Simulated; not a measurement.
Records of electronic-structure calculations.

**YI3 bilayer (AB) in a perpendicular field**

The cell holds 16 atoms: 12 I and 4 Y. Cell: a = 7.455 Å, b = 7.455 Å, c = 28.426 Å, α = 90.0°, β = 90.0°, γ = 120.0°. Regions: layer 1: YI3, 8 atoms (6 I and 2 Y); layer 2: YI3, 8 atoms (6 I and 2 Y). Vacuum lies along c.

- method: plane-wave DFT, PBE-D3(BJ), built-in PAW (and 2 further levels or steps)
- program: unnamed code
- settings of one run: cutoff 420 eV, 6×6×1 k-mesh, Fermi-Dirac occupations, smearing width 0.02585 eV, 2 layers, stack YI3 bilayer (AB), PAW set soft 2
- cost: 9 runs, 33 min in all on 4 threads of Intel Xeon Platinum 8259CL at 2.50GHz (Skylake/Cascade Lake), shared host (the runs of this entry)
- notes: The program’s warnings: xc potential rough in thin density. Semilocal functionals give gaps that are too small, and excitons are not included. Spin-orbit coupling is left out, which matters for the bands of elements this heavy.
- gap without field: 2.79 eV
- ionisation energy, upper face: 6.41 eV
- electron affinity, upper face: 3.63 eV
- equivalent conductor thickness, atoms held: 10.6 Å

The induced dipole equals that of a perfect conductor 10.59 Å thick, while the outer atoms lie 10.43 Å apart; an out-of-plane ε follows only once a thickness t is chosen, by 1 − 1/ε = 10.59 Å / t. The gap goes from 2.79 eV to 2.32 eV at 0.3 V/Å. In a field the lowest empty level of a wide-gap layer can be a state in the vacuum, whose place depends on the cell.

[Hosts, paths, dates, database ids (printed as entryN), source tags and the programs' standing remarks are cut or masked in the printed files.]

[Maps of the electrostatic potential energy from the program leave out the sawtooth potential of an applied field or a dipole correction, so their vacuum need not be flat; planar profiles and work functions include it.]
